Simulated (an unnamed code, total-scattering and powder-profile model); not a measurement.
## SbMo2N: what the settings do to G(r)

Space group P6_3/mmc (no. 194), a = 3.3356 Å, c = 12.4970 Å.

```
site  atom    x    y       z
  2d    Sb  2/3  1/3     1/4
  4f    Mo  1/3  2/3  0.0761
  2a     N    0    0     1/2
```

A made-up structure: cell and coordinates come from a PBE relaxation of a made-up starting structure.

G(r) = 4πr[ρ(r) − ρ₀] is calculated in real space: each pair gives a Gaussian of variance (Ui + Uj)(1 − δ₂/r² + Qbroad²r²) and weight bi bj/⟨b⟩², damped by exp(−(Qdamp r)²/2) and cut at Qmax. Base settings: X-ray weights (bi = Z), Uiso Sb 0.0079, Mo 0.0088, N 0.0122 Å², Qmax 24 Å⁻¹, Qdamp 0.03 Å⁻¹, Qbroad 0.02 Å⁻¹, δ₂ 1 Å², r up to 15.0 Å.

Maxima of clear prominence from the shortest distance on (24 at most), r in Å (G in Å⁻²): 2.13 (-0.8), 2.87 (4.1), 3.33 (4.3), 4.38 (1.5), 5.47 (7.1), 6.60 (0.8), 7.24 (6.2), 7.99 (4.2), 8.77 (3.4), 9.84 (4.8), 10.46 (3.1), 10.83 (2.3), 11.54 (-1.9), 12.02 (4.9), 12.79 (3.8), 14.09 (2.5).

Change: Uiso to Sb 0.0158, Mo 0.0176, N 0.0244.

Maxima: 2.87 (2.9), 3.32 (2.5), 4.35 (0.4), 5.45 (5.8), 6.62 (-0.6), 7.22 (4.0), 7.97 (2.3), 8.79 (1.8), 9.85 (3.0), 10.50 (2.0), 12.09 (3.7), 12.77 (2.2), 14.08 (1.0). Against the base, the maximum at 2.13 Å is no longer clear, the r.m.s. of G beyond 10.5 Å goes from 2.56 to 2.10 and the largest change of G is -2.2 Å⁻², at 7.2 Å. Widths go as √(Ui + Uj), so peaks sink and close shells merge.

Change: Uiso to Sb 0.0316, Mo 0.0352, N 0.0488.

Maxima: 2.98 (2.2), 4.31 (-0.4), 5.46 (4.1), 7.21 (2.2), 7.95 (0.8), 8.81 (0.4), 9.92 (1.7), 12.16 (2.6), 14.11 (0.1). Against the base, the maximum at 2.13 Å is no longer clear, the r.m.s. of G beyond 10.5 Å goes from 2.56 to 1.69 and the largest change of G is -4.0 Å⁻², at 7.2 Å. Widths go as √(Ui + Uj), so peaks sink and close shells merge.

Measured cost of a run of the study that this comes from (unnamed code, cell relaxation, PBE, SbMo2N, 8 atoms, k-mesh 9×9×3, cutoff 420 eV): 24 s on 4 threads of Intel Xeon Platinum 8375C at 2.90GHz (Ice Lake), shared host.

[Logs are printed without paths, hosts, clocks, repeated set-up lines and the standing remarks that a program may print on its own settings, such as how far it seeks lower states.]

[A formula made up here can match a known compound.]
